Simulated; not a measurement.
Entries from a set of simulations; values are calculated unless marked as measured.

```
! title: 3-layer 2H-MoS2 (2H stacking) in a perpendicular field
! method: plane-wave DFT, PBE-D3(BJ), built-in PAW (and 1 further level or step)
! program: unnamed code
! settings of one run: cutoff 420 eV, 18×18×1 k-mesh, smearing width 0.02585 eV, 3 layers, stack 3-layer 2H-MoS2 (2H stacking), PAW set soft 2
! cost: 6 runs, 9.3 min in all on 4 threads of Intel Xeon at 2.50GHz (Skylake/Cascade Lake), shared host (the runs of this entry)
! notes: The program’s warnings: xc potential rough in thin density. Semilocal functionals give gaps that are too small, and excitons are not included. Spin-orbit coupling is left out, which matters for the bands of elements this heavy.
! gap without field: 1.01 eV
! ionisation energy, upper face: 5.30 eV
! electron affinity, upper face: 4.30 eV
! equivalent conductor thickness, atoms held: 15.5 Å
CELL_PARAMETERS angstrom
3.15098 0.00000 0.00000
-1.57549 2.72883 0.00000
0.00000 0.00000 33.24515
ATOMIC_POSITIONS crystal
S 0.33333 0.66667 0.27072
Mo 0.00000 0.00000 0.31787
S 0.33333 0.66667 0.36498
S 0.00000 0.00000 0.45292
Mo 0.33333 0.66667 0.50000
S 0.00000 0.00000 0.54708
S 0.33333 0.66667 0.63502
Mo 0.00000 0.00000 0.68213
S 0.33333 0.66667 0.72928
```

```
! title: 3-layer F-CC-F chair (AA) in a perpendicular field
! method: plane-wave DFT, PBE-D3(BJ), built-in PAW (and 1 further level or step)
! program: unnamed code
! settings of one run: cutoff 420 eV, 24×24×1 k-mesh, Fermi-Dirac occupations, smearing width 0.02585 eV, 3 layers, stack 3-layer F-CC-F chair (AA), PAW set soft 2
! cost: 6 runs, 12 min in all on 4 threads of Intel Xeon at 2.50GHz (Skylake/Cascade Lake), shared host (the runs of this entry)
! notes: The program’s warnings: xc potential rough in thin density. Semilocal functionals give gaps that are too small, and excitons are not included.
! gap without field: 3.04 eV
! ionisation energy, upper face: 7.69 eV
! electron affinity, upper face: 4.65 eV
! equivalent conductor thickness, atoms held: 10.3 Å
CELL_PARAMETERS angstrom
2.59770 0.00000 0.00000
-1.29885 2.24967 0.00000
0.00000 0.00000 33.10383
ATOMIC_POSITIONS crystal
F 0.66667 0.33333 0.27187
C 0.66667 0.33333 0.31330
C 0.33333 0.66667 0.32817
F 0.33333 0.66667 0.36959
F 0.66667 0.33333 0.45115
C 0.66667 0.33333 0.49257
C 0.33333 0.66667 0.50743
F 0.33333 0.66667 0.54885
F 0.66667 0.33333 0.63041
C 0.66667 0.33333 0.67183
C 0.33333 0.66667 0.68670
F 0.33333 0.66667 0.72813
```

[Logs are printed without paths, hosts, clocks, repeated set-up lines and the standing remarks that a program may print on its own settings, such as how far it seeks lower states.]

[Hosts, paths, dates, database ids (printed as entryN), source tags and the programs' standing remarks are cut or masked in the printed files.]

[Maps of the electrostatic potential energy from the program leave out the sawtooth potential of an applied field or a dipole correction, so their vacuum need not be flat; planar profiles and work functions include it.]
